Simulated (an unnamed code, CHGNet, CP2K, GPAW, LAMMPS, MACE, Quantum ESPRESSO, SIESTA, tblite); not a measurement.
# GPAW on glassy 69SiO2-10CaO-10Na2O-10BaO (mol %) (81 atoms): settings against a plane-wave reference, part 2 of 2

Aim: run glassy 69SiO2-10CaO-10Na2O-10BaO (mol %) (81 atoms) in GPAW and see how near its forces come to a plane-wave reference.

Program: GPAW 26.7.0; the method stands at each step. Banners, paths, timers and routine set-up lines are dropped from the logs unmarked, and long logs keep their key lines alone; longer cuts are marked.

So far. Step 3 (PBE, grid h 0.2 Å): Against the first run (26 %), the force difference from the reference is 10 % (18 SCF steps against 10). Step 4 (PBE, LCAO sz(dzp), h 0.18 Å): Against the first run (26 %), the force difference from the reference is 102 %, with 396 basis functions against 1173: the smaller basis costs accuracy.

### 5. LDA, LCAO dzp, h 0.18 Å

Method: Kohn-Sham DFT, LDA, PAW, atomic orbitals (dzp).

File run.py:

```python
import numpy as np
from ase.io import read
from gpaw import GPAW, FermiDirac

atoms = read("structure.xyz")
atoms.calc = GPAW(
    mode="lcao",
    basis="dzp",
    h=0.18,
    xc="LDA",
    kpts={"size": (1, 1, 1), "gamma": True},
    occupations=FermiDirac(0.05),
    maxiter=200,
    symmetry={"point_group": False},
    txt="gpaw.txt",
)
energy = atoms.get_potential_energy(force_consistent=True)
forces = atoms.get_forces()
print(f"energy {energy:.6f} eV")
print("forces (eV/A)")
for i, (a, f) in enumerate(zip(atoms, forces)):
    print(f"{i:4d} {a.symbol:2s} {f[0]:10.5f} {f[1]:10.5f} {f[2]:10.5f}")
print(f"Fermi level {atoms.calc.get_fermi_level():.4f} eV")
for k in range(len(atoms.calc.get_ibz_k_points())):
    for s in range(atoms.calc.get_number_of_spins()):
        e = atoms.calc.get_eigenvalues(kpt=k, spin=s)
        n = np.searchsorted(e, atoms.calc.get_fermi_level())
        print(f"k {k} spin {s} levels about the Fermi level:", np.round(e[max(n - 6, 0):n], 4).tolist(), "|", np.round(e[n:n + 6], 4).tolist())
```

File structure.xyz:

```xyz
81
Lattice="10.45342 0.00000 0.00000 0.00000 10.45342 0.00000 0.00000 0.00000 10.45342" Properties=species:S:1:pos:R:3 pbc="T T T"
[... 81 atom lines left out: the same atoms as in the first run ...]
```

Launch:

```console
> OMP_NUM_THREADS=1 python run.py > output.txt
```

Log:

```text
energy -602.689018 eV
forces (eV/A)
   0 Si    1.34412    0.05474    1.96485
   1 Si    1.98401    1.85951   -0.59258
   2 Si   -1.39819    1.29899    2.03648
   3 Si   -0.09575    0.87932   -0.18296
   4 Si   -1.42478   -0.63844    1.08738
   5 Si   -1.75334    0.82201   -3.08744
   6 Si   -0.69321    0.53892   -1.73321
   7 Si   -0.89903    0.36610    1.52523
   8 Si    3.17437   -0.78644   -1.38351
   9 Si   -0.54686    0.13022   -0.00312
  10 Si   -2.25761    0.97114   -0.49659
  11 Si    0.38006   -4.25647    0.52463
  12 Si    0.65882    1.10030    2.44027
  13 Si   -1.43971   -0.98326    2.03693
  14 Si    2.32756   -0.02854   -1.51512
  15 Si    1.13696    3.60706   -1.84636
  16 Si   -1.95365    0.97593    0.70135
  17 Si   -2.63919    0.73148   -1.62978
  18 Si   -0.61256   -0.49959    1.75491
  19 Si    1.43493    0.79847    3.26495
  20 Ca    0.38143   -0.57021   -0.68621
  21 Ca   -0.76835   -1.01066    1.17907
  22 Ca    0.14352   -0.82874   -1.35187
  23 Na    0.20579   -0.69656    0.02251
[...]
73 O     0.99616   -0.88700   -0.04214
  74 O     0.02997    0.89873    2.22633
  75 O     0.44225   -0.11555    0.63324
  76 O     2.85255   -1.77533   -1.66826
  77 O     0.49089   -0.66397    1.02394
  78 O    -0.35515    0.38495   -0.13681
  79 O     0.43587   -1.00902   -0.21208
  80 O     0.09710    0.05520    1.76803
Fermi level 4.3258 eV
k 0 spin 0 levels about the Fermi level: [2.4749, 2.5632, 2.6645, 2.7329, 2.9634, 2.9999] | [5.6771, 6.5566, 7.0479, 7.2073, 7.2867, 7.515]
```

gpaw.txt:

```text
Input parameters:
  mode=LCAO(),
  basis={'default': 'dzp'},
  h=0.18,
  kpts=MonkhorstPack(size=(1, 1, 1), gamma=True),
  maxiter=200,
  occupations=Occupations(name='fermi-dirac', width=0.05, fixmagmom=False),
  symmetry=Symmetry(point_group=False),
  xc=XC(name='LDA')
Unit cell  # Å
| periodic |         x |         y |         z |   lengths |    angles |
[... lines left out ...]
  Fermi-Dirac:
[... lines left out ...]
convergence criteria:
- Maximum [total energy] change in last 3 cyles: 0.0005 eV / valence electron
[... lines left out ...]
Converged in 10 steps
[... lines left out ...]
  Free energy:    -602.689018
  Extrapolated:   -602.689018
dipole moment: (-1.583872, -21.726598, 26.485223)  # |e|*Ang
Fermi level: 4.326
Eigenvalues  # (at kpt = [0.000, 0.000, 0.000])
| band index |      eig [eV] | occ [0-2] |
|------------|---------------|-----------|
|          0 |       -35.500 |     2.000 |
|        ... |               |           |
|        230 |         2.296 |     2.000 |
|        231 |         2.462 |     2.000 |
[...]
|        245 |         7.789 |     0.000 |
|        ... |               |           |
|        289 |        10.580 |     0.000 |
Gap: 2.677 eV
Transition (v -> c):
  (s=0, k=0, n=237, [0.00, 0.00, 0.00]) -> (s=0, k=0, n=238, [0.00, 0.00, 0.00])
No difference between direct/indirect transitions
```

Compared with the plane-wave run:

* r.m.s. force component: 1.471 eV/Å
* r.m.s. difference of force components: 203 meV/Å
* longest difference of force vectors: 724.1 meV/Å
* force difference over r.m.s. force: 15.33 %
* slope of forces against the reference's: 1.105
* correlation of force components: 0.9949
* gap (highest filled to lowest empty level): 2.677 eV
* gap difference: -0.2681 eV

Against the first run (26 %), the force difference from the reference is 15 %; another functional landing nearer a PBE reference means that errors partly cancel.

### 6. Side by side

Differences are against the plane-wave reference, forces as r.m.s. over components; share is that over the reference's r.m.s. force, slope the least-squares factor from reference forces to these. Total energies of different programs have different zeros and aren't compared.

```
                                      run  Δ force, r.m.s. (meV/Å)  share (%)  slope  Δ gap (eV)  cores
                                reference                        -          -      -           -      4
             GPAW PBE, LCAO dzp, h 0.18 Å                      343       25.9  1.184      -0.118      1
                   GPAW PBE, grid h 0.2 Å                      133       10.0  1.077      0.0185      2
GPAW PBE, LCAO sz(dzp), h 0.18 Å (coarse)                     1352        102  1.688      -0.395      1
             GPAW LDA, LCAO dzp, h 0.18 Å                      203       15.3  1.105      -0.268      1
```

Rows marked coarse were listed beforehand as settings not expected to be converged; some can still land near the reference.

Symmetry, cutoffs, thresholds, outputs and thread counts weren't matched or tuned between programs.

### 7. Outcome

| Property | Result |
| --- | --- |
| nearest in forces | GPAW PBE, grid h 0.2 Å, 10 % |

PBE on plane waves or a grid with other potentials, cutoffs or grids, coarse settings apart, differs from the reference by 10 % (GPAW PBE, grid h 0.2 Å) of the r.m.s. force; potentials, valence shells or grid differ, and the table alone doesn't part them. The PBE run in local orbitals, coarse settings apart, differs by 26 % (GPAW PBE, LCAO dzp, h 0.18 Å); basis, grid and potentials can all enter. Rows with another functional or a dispersion term differ by 15 % (GPAW LDA, LCAO dzp, h 0.18 Å), which mixes the change of model with differences of basis and potentials. Runs with settings chosen to be coarse differ by 102 % (GPAW PBE, LCAO sz(dzp), h 0.18 Å), their programs' other errors included. GPAW PBE, LCAO dzp, h 0.18 Å stiffens the forces by a factor of 1.18 while following their directions (correlation 0.988); the slopes of the 4 GPAW runs lie between 1.08 and 1.69; the difference isn't even, but is largest on one element. At the same functional, gaps differ from the reference's 2.95 eV by between -0.40 and +0.02 eV. The potentials hold different valence shells: 488 electrons in the reference, 476 in GPAW; this bears on differences. The quench rate of 8 K/ps is many orders above laboratory rates, so the cell is likely richer in defects and strain than a real sample. The network of bonds at the start is that of the classical potential that made the cell, and needn't be the one that DFT or experiment would give. The electronic-structure runs sample only Γ, in a cell whose shortest periodic width is 10 Å. Spin–orbit coupling is left out, which matters for the levels of the heavy elements.

[Also dropped from logs without a mark: logging warnings of Python, and SIESTA's first energy breakdown and zero terms.]

[Logs are printed without paths, hosts, clocks, repeated set-up lines and the standing remarks that a program may print on its own settings, such as how far it seeks lower states.]

[Hosts, paths, dates, database ids (printed as entryN), source tags and the programs' standing remarks are cut or masked in the printed files.]

[This study's Quantum ESPRESSO runs used version 7.5.]
